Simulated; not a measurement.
**Simulated STM of Cu(111)-(√3×√3)R30°-Na, top site**

Aim: Tersoff-Hamann images and vacuum spectra of Cu(111)-(√3×√3)R30°-Na, top site.

Calculated with an electronic-structure code; plane-wave DFT, PBE, built-in PAW, in the first sound run; inputs show where later runs differ.

### 1. The starting structure

The cell holds 13 atoms: 12 Cu and 1 Na. Cell: a = 4.421 Å, b = 4.421 Å, c = 26.292 Å, α = 90.0°, β = 90.0°, γ = 60.0°. Vacuum lies along c.

### 2. Relaxation

The structure is relaxed first, because levels and dipoles at a surface follow the positions of the outer atoms.

The input, input.yaml:

```yaml
crystal:
  lattice:
    - [4.4213289857, 0.0, 0.0]
    - [2.2106644929, 3.8289832201, 0.0]
    - [0.0, 0.0, 26.2917190454]
  atoms:
    - { symbol: Cu, position: [0.0, 0.0, 0.3232957109] }
    - { symbol: Cu, position: [0.33333333, 0.33333333, 0.3232957109] }
    - { symbol: Cu, position: [0.66666667, 0.66666667, 0.3232957109] }
    - { symbol: Cu, position: [0.0, 0.66666667, 0.4025691304] }
    - { symbol: Cu, position: [0.33333333, 0.0, 0.4025691304] }
    - { symbol: Cu, position: [0.66666667, 0.33333333, 0.4025691304] }
    - { symbol: Cu, position: [0.0, 0.33333333, 0.4818425498] }
    - { symbol: Cu, position: [0.33333333, 0.66666667, 0.4818425498] }
    - { symbol: Cu, position: [0.66666667, 0.0, 0.4818425498] }
    - { symbol: Cu, position: [0.0, 0.0, 0.5611159692] }
    - { symbol: Cu, position: [0.33333333, 0.33333333, 0.5611159692] }
    - { symbol: Cu, position: [0.66666667, 0.66666667, 0.5611159692] }
    - { symbol: Na, position: [0.0, 0.0, 0.6767042891] }
kpoints:
  mp_grid: { grid: [7, 7, 1] }
hamiltonian:
  xc: pbe
scf:
  occupations: { method: fermi_dirac, width: 0.1 }
  convergence: { dr2_threshold: 1.0e-08 }
efield:
  axis: 3
  dipole_correction: true
  ramp_position: 0.97
  ramp_width: 0.06
relax:
  f_tol: 0.015
  max_steps: 90
  constraints: [{ sites: [0, 1, 2, 3, 4, 5] }]
output:
  write_potential: true
  write_density: true
  volumetric_format: npy
```

On the command line:

```
$ dft run input.yaml --threads 4 --pin off --max-ram 6144MiB --backend cpu --events-out ev --progress --plain --runs-dir out
```

Numbers of over 12 decimals in the logs are rounded to 6 here.

Log:

```text
Engine: dft, x86_64-unknown-linux-gnu
Pseudopotentials: kind: paw
Pseudopotential: Cu, paw, valence charge 19, recommended cutoff 420 eV (normal), Cu.paw
Pseudopotential: Na, paw, valence charge 9, recommended cutoff 420 eV (normal), Na.paw
Functional definition: PBE
  parameter kappa = 0.804
  parameter beta = 0.066725
  exchange = pbe_x(kappa = kappa, mu = beta*pi^2/3)
  correlation = pbe_c(beta = beta)
Crystal: 13 atoms, lattice volume = 445.098 Å³
Basis set: ecut = 420 eV, 8769 PW (Γ), exchange–correlation on 60×60×360 points (8 copies of the dense FFT grid, shifted against one another)
Bands: 143, of which v1, the nominal top of the filled ones, is band 119 counted from 1 (118 counted from 0)
Symmetry: 6 space group operations
Space group: P31m (ITA 157), of the structure as read, at distance tolerance 7.6e-5 Å
k-points: 8 of 49 (time reversal used)
Non-local potential: Cu, projectors of the file, l = 0: 3, l = 1: 2, l = 2: 3, l = 3: 1
Non-local potential: Na, projectors of the file, l = 0: 3, l = 1: 2, l = 2: 1
PAW form: soft (Blöchl's): semilocal exchange-correlation on the pseudo side does not see the compensation charge
PAW one-centre angular grid: Cu, 590 points (default); XC on 64 Gauss nodes
PAW one-centre angular grid: Na, 110 points (default); XC on 64 Gauss nodes
Initial density: superposition of atomic densities (neutral atoms: chi_scale 0, normalization atom), corrected by the library's trained network
Initial wavefunctions: pseudopotential atomic-orbital guess
Functional: x = pbe(κ = 0.804, μ = 0.219515), c = pbe(β = 0.066725)
SCF iter   1: F=—  HF=-80986.104668 eV  |F-HF|=—  |Δ(HF+E_count)|=         —  Δρ=1.70e-3  dr2=3.63e-1  ethr=1.77e-3  p=0.141 e·Å  D=5.73e-2 V/Å  ΔV_dip=-1.51 eV  dr2_dipole=3.06e-1  V_vac-E_F(+/−)=3.20/4.71 eV  ⟨swp⟩=7.1  Hψ=4725  notcnv=0  defer=58
efield: sawtooth ramp at fractional position 0.9700 (set: `efield.ramp_position`, or a place that a band, a saddle search or an elastic batch's reference lends), width 0.0600; the density the first Hamiltonian is built on has a dipole p = 0.141 e·Å; the dipole correction subtracts the counter field D = 5.73e-2 V/Å, which shifts the + side's vacuum level by -1.51 eV against the − side's; the planar-averaged density in the ramp window peaks in size at 6.1e-5 e/Å³
preconditioner: auto → LDOS  [metal: Δε(μ)=0.034 eV  Ē_g=8.532 eV  σ=0.100 eV  W_gap=0.09  n_scr=110 (ndim 8)  ℏωp=20.8 eV  f_vac=0.608  D(μ)=5.59/eV (n_scr^D=12)  β→1.0]
SCF iter   2: F=—  HF=-80986.095170 eV  |F-HF|=—  |Δ(HF+E_count)|=   9.50e-3  Δρ=1.73e-3  dr2=1.30e-2  ethr=1.53e-4  p=0.192 e·Å  D=7.81e-2 V/Å  ΔV_dip=-2.05 eV  dr2_dipole=4.59e-5  V_vac-E_F(+/−)=2.77/4.83 eV  ⟨swp⟩=2.1  Hψ=1457  notcnv=0  defer=84
SCF iter   3: F=—  HF=-80986.099918 eV  |F-HF|=—  |Δ(HF+E_count)|=   4.75e-3  Δρ=2.97e-3  dr2=2.53e-2  ethr=5.48e-6  p=0.188 e·Å  D=7.64e-2 V/Å  ΔV_dip=-2.01 eV  dr2_dipole=4.47e-6  V_vac-E_F(+/−)=2.77/4.78 eV  ⟨swp⟩=3.0  Hψ=2113  notcnv=0  defer=84
SCF iter   4: F=—  HF=-80986.096286 eV  |F-HF|=—  |Δ(HF+E_count)|=   3.63e-3  Δρ=1.20e-3  dr2=4.14e-3  ethr=5.48e-6  p=0.192 e·Å  D=7.80e-2 V/Å  ΔV_dip=-2.05 eV  dr2_dipole=1.11e-4  V_vac-E_F(+/−)=2.76/4.81 eV  ⟨swp⟩=2.0  Hψ=2002  notcnv=0  defer=84
SCF iter   5: F=—  HF=-80986.095533 eV  |F-HF|=—  |Δ(HF+E_count)|=   7.53e-4  Δρ=2.17e-4  dr2=1.89e-4  ethr=1.75e-6  p=0.193 e·Å  D=7.84e-2 V/Å  ΔV_dip=-2.06 eV  dr2_dipole=5.64e-8  V_vac-E_F(+/−)=2.75/4.81 eV  ⟨swp⟩=2.0  Hψ=1578  notcnv=0  defer=84
SCF iter   6: F=—  HF=-80986.095502 eV  |F-HF|=—  |Δ(HF+E_count)|=   3.15e-5  Δρ=2.18e-4  dr2=1.51e-4  ethr=7.99e-8  p=0.194 e·Å  D=7.88e-2 V/Å  ΔV_dip=-2.07 eV  dr2_dipole=6.41e-7  V_vac-E_F(+/−)=2.74/4.81 eV  ⟨swp⟩=3.4  Hψ=2275  notcnv=0  defer=84
SCF iter   7: F=—  HF=-80986.095488 eV  |F-HF|=—  |Δ(HF+E_count)|=   1.35e-5  Δρ=4.14e-5  dr2=2.16e-5  ethr=6.38e-8  p=0.194 e·Å  D=7.91e-2 V/Å  ΔV_dip=-2.08 eV  dr2_dipole=8.28e-9  V_vac-E_F(+/−)=2.74/4.81 eV  ⟨swp⟩=2.0  Hψ=1542  notcnv=0  defer=84
SCF iter   8: F=—  HF=-80986.095480 eV  |F-HF|=—  |Δ(HF+E_count)|=   8.09e-6  Δρ=2.91e-5  dr2=5.58e-6  ethr=9.10e-9  p=0.195 e·Å  D=7.93e-2 V/Å  ΔV_dip=-2.08 eV  dr2_dipole=7.27e-8  V_vac-E_F(+/−)=2.73/4.82 eV  ⟨swp⟩=2.6  Hψ=1659  notcnv=0  defer=84
SCF iter   9: F=—  HF=-80986.095855 eV  |F-HF|=—  |Δ(HF+E_count)|=   3.75e-4  Δρ=3.09e-5  dr2=3.23e-6  ethr=2.35e-9  p=0.196 e·Å  D=7.95e-2 V/Å  ΔV_dip=-2.09 eV  dr2_dipole=5.60e-8  V_vac-E_F(+/−)=2.73/4.82 eV  ⟨swp⟩=2.6  Hψ=1846  notcnv=0  defer=83
SCF iter  10: F=—  HF=-80986.095854 eV  |F-HF|=—  |Δ(HF+E_count)|=   3.68e-7  Δρ=6.96e-6  dr2=2.67e-7  ethr=1.36e-9  p=0.196 e·Å  D=7.96e-2 V/Å  ΔV_dip=-2.09 eV  dr2_dipole=4.71e-8  V_vac-E_F(+/−)=2.72/4.82 eV  ⟨swp⟩=2.0  Hψ=1550  notcnv=0  defer=83
SCF iter  11: F=—  HF=-80986.095855 eV  |F-HF|=—  |Δ(HF+E_count)|=   5.02e-7  Δρ=7.25e-6  dr2=2.30e-7  ethr=1.13e-10  p=0.196 e·Å  D=7.96e-2 V/Å  ΔV_dip=-2.09 eV  dr2_dipole=8.29e-9  V_vac-E_F(+/−)=2.72/4.82 eV  ⟨swp⟩=3.0  Hψ=2060  notcnv=0  defer=83
SCF iter  12: F=—  HF=-80986.095855 eV  |F-HF|=—  |Δ(HF+E_count)|=   5.49e-8  Δρ=3.81e-6  dr2=7.84e-8  ethr=9.70e-11  p=0.196 e·Å  D=7.96e-2 V/Å  ΔV_dip=-2.09 eV  dr2_dipole=2.55e-10  V_vac-E_F(+/−)=2.72/4.82 eV  ⟨swp⟩=2.1  Hψ=1523  notcnv=0  defer=83
SCF iter  13: F=—  HF=-80986.095855 eV  |F-HF|=—  |Δ(HF+E_count)|=   5.96e-8  Δρ=1.21e-6  dr2=1.09e-8  ethr=3.31e-11  p=0.196 e·Å  D=7.96e-2 V/Å  ΔV_dip=-2.09 eV  dr2_dipole=2.85e-9  V_vac-E_F(+/−)=2.72/4.82 eV  ⟨swp⟩=2.4  Hψ=1546  notcnv=0  defer=83
SCF iter  14: F=-80986.095855 eV  HF=-80986.095855 eV  |F-HF|=5.95e-9  |Δ(HF+E_count)|=   1.01e-8  Δρ=5.40e-7  dr2=4.25e-9  ethr=4.22e-12  p=0.196 e·Å  D=7.96e-2 V/Å  ΔV_dip=-2.09 eV  dr2_dipole=1.50e-9  V_vac-E_F(+/−)=2.72/4.82 eV  ⟨swp⟩=8.6  Hψ=6765  notcnv=0
SCF 1 converged in 14 iterations: F = -80986.095855 eV  dr2 = 4.25e-9
  greatest PAW one-centre occupation: 1.000 electrons in one spin orbital (limit 2), on the Cu atom at site 0 (counted from 0), in its partial waves of l = 0
relax step   1: F+E_penalty+E_count = -80986.09585503 eV  Δ(F+E_penalty+E_count) = +0.000e0 eV  max|allowed force component| = 4.888e-1 eV/Å  Δτ_max = 0.0000 Å  (14 SCF iters, accepted)
Initial density: handed on by an earlier stage of this run
Initial wavefunctions: those handed on with the density
iter 1 solved again at ethr=1.26e-5 eV; its pass at ethr=3.10e-3 eV (dr2=3.00e-2 eV) is discarded
[...]
relax step   5: F+E_penalty+E_count = -80986.29349926 eV  Δ(F+E_penalty+E_count) = -3.037e-3 eV  max|allowed force component| = 2.464e-2 eV/Å  Δτ_max = 0.0567 Å  (11 SCF iters, accepted)
SCF iter   1: F=—  HF=-80986.294211 eV  |F-HF|=—  |Δ(HF+E_count)|=         —  Δρ=7.13e-4  dr2=1.45e-3  ethr=6.55e-6  p=0.237 e·Å  D=9.64e-2 V/Å  ΔV_dip=-2.54 eV  dr2_dipole=1.46e-4  V_vac-E_F(+/−)=2.32/4.85 eV  ⟨swp⟩=3.0  Hψ=2465  notcnv=0  defer=100
efield: sawtooth ramp at fractional position 0.9700 (set: `efield.ramp_position`, or a place that a band, a saddle search or an elastic batch's reference lends), width 0.0600; the density the first Hamiltonian is built on has a dipole p = 0.237 e·Å; the dipole correction subtracts the counter field D = 9.64e-2 V/Å, which shifts the + side's vacuum level by -2.54 eV against the − side's; the planar-averaged density in the ramp window peaks in size at 2.3e-5 e/Å³
preconditioner: auto → LDOS  [metal: Δε(μ)=0.090 eV  Ē_g=8.474 eV  σ=0.100 eV  W_gap=0.22  n_scr=110 (ndim 8)  ℏωp=20.8 eV  f_vac=0.607  D(μ)=5.14/eV (n_scr^D=12)  β→1.0]
SCF iter   2: F=—  HF=-80986.293726 eV  |F-HF|=—  |Δ(HF+E_count)|=   4.86e-4  Δρ=3.42e-4  dr2=7.31e-4  ethr=6.13e-7  p=0.236 e·Å  D=9.60e-2 V/Å  ΔV_dip=-2.52 eV  dr2_dipole=6.36e-5  V_vac-E_F(+/−)=2.33/4.85 eV  ⟨swp⟩=2.0  Hψ=2173  notcnv=0  defer=100
SCF iter   3: F=—  HF=-80986.293665 eV  |F-HF|=—  |Δ(HF+E_count)|=   6.08e-5  Δρ=4.31e-4  dr2=5.02e-4  ethr=3.09e-7  p=0.236 e·Å  D=9.61e-2 V/Å  ΔV_dip=-2.53 eV  dr2_dipole=8.80e-6  V_vac-E_F(+/−)=2.33/4.85 eV  ⟨swp⟩=2.0  Hψ=1946  notcnv=0  defer=100
SCF iter   4: F=—  HF=-80986.293562 eV  |F-HF|=—  |Δ(HF+E_count)|=   1.03e-4  Δρ=4.28e-5  dr2=8.23e-6  ethr=2.12e-7  p=0.236 e·Å  D=9.61e-2 V/Å  ΔV_dip=-2.53 eV  dr2_dipole=5.25e-7  V_vac-E_F(+/−)=2.32/4.85 eV  ⟨swp⟩=2.0  Hψ=1541  notcnv=0  defer=100
SCF iter   5: F=—  HF=-80986.293919 eV  |F-HF|=—  |Δ(HF+E_count)|=   3.57e-4  Δρ=3.03e-5  dr2=3.19e-6  ethr=3.47e-9  p=0.236 e·Å  D=9.61e-2 V/Å  ΔV_dip=-2.53 eV  dr2_dipole=5.41e-8  V_vac-E_F(+/−)=2.32/4.85 eV  ⟨swp⟩=3.0  Hψ=2225  notcnv=0  defer=100
SCF iter   6: F=—  HF=-80986.293920 eV  |F-HF|=—  |Δ(HF+E_count)|=   2.84e-7  Δρ=1.42e-5  dr2=1.06e-6  ethr=1.34e-9  p=0.236 e·Å  D=9.61e-2 V/Å  ΔV_dip=-2.53 eV  dr2_dipole=6.32e-9  V_vac-E_F(+/−)=2.32/4.85 eV  ⟨swp⟩=2.0  Hψ=1521  notcnv=0  defer=100
SCF iter   7: F=—  HF=-80986.293920 eV  |F-HF|=—  |Δ(HF+E_count)|=   1.88e-7  Δρ=5.43e-6  dr2=2.32e-7  ethr=4.47e-10  p=0.236 e·Å  D=9.61e-2 V/Å  ΔV_dip=-2.53 eV  dr2_dipole=6.60e-9  V_vac-E_F(+/−)=2.32/4.85 eV  ⟨swp⟩=2.0  Hψ=1368  notcnv=0  defer=100
SCF iter   8: F=—  HF=-80986.293920 eV  |F-HF|=—  |Δ(HF+E_count)|=   1.47e-7  Δρ=5.42e-6  dr2=1.08e-7  ethr=9.79e-11  p=0.237 e·Å  D=9.62e-2 V/Å  ΔV_dip=-2.53 eV  dr2_dipole=3.19e-9  V_vac-E_F(+/−)=2.32/4.85 eV  ⟨swp⟩=2.2  Hψ=1570  notcnv=0  defer=100
SCF iter   9: F=-80986.293920 eV  HF=-80986.293920 eV  |F-HF|=1.50e-8  |Δ(HF+E_count)|=   2.03e-8  Δρ=1.18e-6  dr2=8.23e-9  ethr=4.22e-12  p=0.237 e·Å  D=9.62e-2 V/Å  ΔV_dip=-2.53 eV  dr2_dipole=2.51e-9  V_vac-E_F(+/−)=2.32/4.85 eV  ⟨swp⟩=8.2  Hψ=8142  notcnv=0
SCF 6 converged in 9 iterations: F = -80986.293920 eV  dr2 = 8.23e-9
relax step   6: F+E_penalty+E_count = -80986.29391984 eV  Δ(F+E_penalty+E_count) = -4.206e-4 eV  max|allowed force component| = 5.979e-4 eV/Å  Δτ_max = 0.0157 Å  (9 SCF iters, accepted)
NSCF: frozen V_eff on 8 k-points
the band table was solved once a step of the walk had ended and its energy, with any forces and stress, was formed, with the checks that follow a solve (5592 applications of the Hamiltonian). They found nothing against the state; the energy, forces and stress were not computed again (output.eigenvalues in the input reference)
WARN: The output density's exchange-correlation potential varies sharply where the density is thin. Do not read a vacuum level from v_tot or v_xc, or from such a field of the output density. On a cell that repeats whose density bears no net charge and no dipole along the vacuum's axis use v_es (v_loc + v_h of the components); under efield.dipole_correction with no amplitude use v_es + v_field, which holds any externa [...]
SCF converged after 9 iterations
Free energy (F): -80986.293920 eV
Harris-Foulkes:  -80986.293920 eV  (|F-HF|=1.50e-8)
Internal energy: -80986.129050 eV  (E = F + TS)
E sigma→0 (E₀):  -80986.211485 eV
Entropy (-TS):   -0.164869 eV (-12.682 meV/atom)
Fermi energy:    3.384857 eV
Dipole field:    D = 0.096221 V/Å  (p = 0.236680 e·Å, saw-weighted, corrected)
Work function:   Φ+ = 2.3212 eV   Φ− = 4.8511 eV
Levels:          The Fermi level and band energies are counted from a zero that moves with the ramp; work functions are not
--- Per-component energies (eV) ---
  E_band       = -7556.839324
  E_kinetic    = 3715.508503
  E_local      = -633503.053264  (includes V_loc(G=0)·N_el)
  E_nonlocal   = 4802.664410
  E_hartree    = 312153.422893
  E_xc         = -1107.089703
  E_vxc        = -1427.891482  (∫ρ·V_xc dr)
  E_paw        = -20227.499705  (= ΣΔE_a)
  E_vpaw       = -5480.367176  (= ΣTr[D̂ρ^β])
  E_aug_tail   = 0.003208  (compensation charges beyond the density's cutoff)
  E_efield     = 0.011387  (sawtooth field / dipole correction)
  E_vefield    = 29.517287  (∫n·V_field dr)
  E_ewald      = 253179.903221
  E_smearing   = -0.164869  (= −TS)
  E_closure    = -0.000000  (closes the sum)
  Σ components = -80986.293920   (vs F -80986.293920, Δ=0.00e0)
--- Forces (eV/Å), atoms counted from 1 ---
  atom   1  Cu     0.00000000    -0.00000000    -0.02227829
  atom   2  Cu    -0.00000000    -0.00000000    -0.01218747
  atom   3  Cu     0.00000000    -0.00000000    -0.01218747
  atom   4  Cu     0.00576359     0.00998283     0.01523346
  atom   5  Cu    -0.01152718     0.00000000     0.01523346
  atom   6  Cu     0.00576359    -0.00998283     0.01523346
  atom   7  Cu    -0.00006536    -0.00011321     0.00030599
  atom   8  Cu    -0.00006536     0.00011321     0.00030599
  atom   9  Cu     0.00013073    -0.00000000     0.00030599
  atom  10  Cu     0.00000000     0.00000000    -0.00050969
  atom  11  Cu    -0.00000000     0.00000000    -0.00000283
  atom  12  Cu     0.00000000     0.00000000    -0.00000283
  atom  13  Na     0.00000000     0.00000000     0.00059791
  max |Σ_I F_I| component: 4.77e-5 eV/Å
--- Band table (eV; the first three rows and the last of 8) ---
  k-point 0: bands = [... 115 lower, 1.8159, 2.7035, 3.5421, 5.5290, 6.7437, 6.7777, 6.8687, 6.9917, ... 20 higher]
  k-point 1: bands = [... 115 lower, 2.0803, 3.1247, 3.8672, 4.5974, 5.3918, 5.4984, 5.7383, 5.8611, ... 20 higher]
  k-point 2: bands = [... 115 lower, 2.7512, 2.9307, 3.4145, 3.8658, 4.2538, 4.6475, 4.7925, 4.8635, ... 20 higher]
  k-point 7: bands = [... 115 lower, 1.9072, 2.0419, 2.0551, 2.3991, 3.2141, 3.2197, 4.1602, 5.2827, ... 20 higher]
--- Relaxed structure (6 steps of the walk, 6 accepted, 0 SCFs on fresh bases) ---
  F+E_penalty+E_count = -80986.29391984 eV   max|allowed force component| = 5.979e-4 eV/Å
  atoms:
    - { symbol: Cu, position: [0.0, 0.0, 0.323296] }
    - { symbol: Cu, position: [0.333333, 0.333333, 0.323296] }
    - { symbol: Cu, position: [0.666667, 0.666667, 0.323296] }
    - { symbol: Cu, position: [0.0, 0.66666667, 0.402569] }
    - { symbol: Cu, position: [0.33333333, 0, 0.402569] }
    - { symbol: Cu, position: [0.666667, 0.333333, 0.402569] }
    - { symbol: Cu, position: [5.551115123125783e-17, 0.338349, 0.482169] }
    - { symbol: Cu, position: [0.338349, 0.661651, 0.482169] }
    - { symbol: Cu, position: [0.661651, 1.345041179022849e-19, 0.482169] }
    - { symbol: Cu, position: [-1.5853914846141686e-18, -4.960312510104591e-19, 0.557212] }
    - { symbol: Cu, position: [0.333333, 0.333333, 0.565478] }
    - { symbol: Cu, position: [0.666667, 0.666667, 0.565478] }
    - { symbol: Na, position: [-8.225685451547828e-18, -2.5736211431365957e-18, 0.656448] }
```

Run time: 74 s. Hardware: 4 threads of Intel Xeon 6975P-C (Granite Rapids), shared host; peak memory 1.8 GiB; 4.4 min of CPU time.

The steps of the relaxation:

```csv
step,energy less that of the first step (eV),largest force component (eV/Å)
1,0.0000,0.4888
2,-0.0578,0.4704
3,-0.1515,0.2705
4,-0.1946,0.0744
5,-0.1976,0.0246
6,-0.1981,0.0006
```

The run keeps the 6 symmetry operations that it works with, so distortions that break them were not tested.

The atoms that moved most (Å):

```csv
atom,dx,dy,dz,length
Na13,0.000,0.000,-0.533,0.533
Cu12,0.000,0.000,0.115,0.115
Cu11,0.000,0.000,0.115,0.115
Cu10,0.000,0.000,-0.103,0.103
Cu8,0.011,-0.019,0.009,0.024
Cu9,-0.022,0.000,0.009,0.024
Cu7,0.011,0.019,0.009,0.024
```

This step gave:

| Item | Value |
| --- | --- |
| energy at zero smearing | -80986.2115 eV |
| work function, upper face | 2.321 eV |
| work function, lower face | 4.851 eV |
| dipole along the normal | 0.2367 e·Å |
| step between the vacuum levels | -2.530 eV |

The relaxation took 6 steps and lowered the energy by 0.20 eV; the largest force on the free atoms ends at 6.0e-4 eV/Å.

The work function of the upper face is 2.32 eV.

[end of part 1 of 3]

[Logs are printed without paths, hosts, clocks, repeated set-up lines and the standing remarks that a program may print on its own settings, such as how far it seeks lower states.]

[Hosts, paths, dates, database ids (printed as entryN), source tags and the programs' standing remarks are cut or masked in the printed files.]
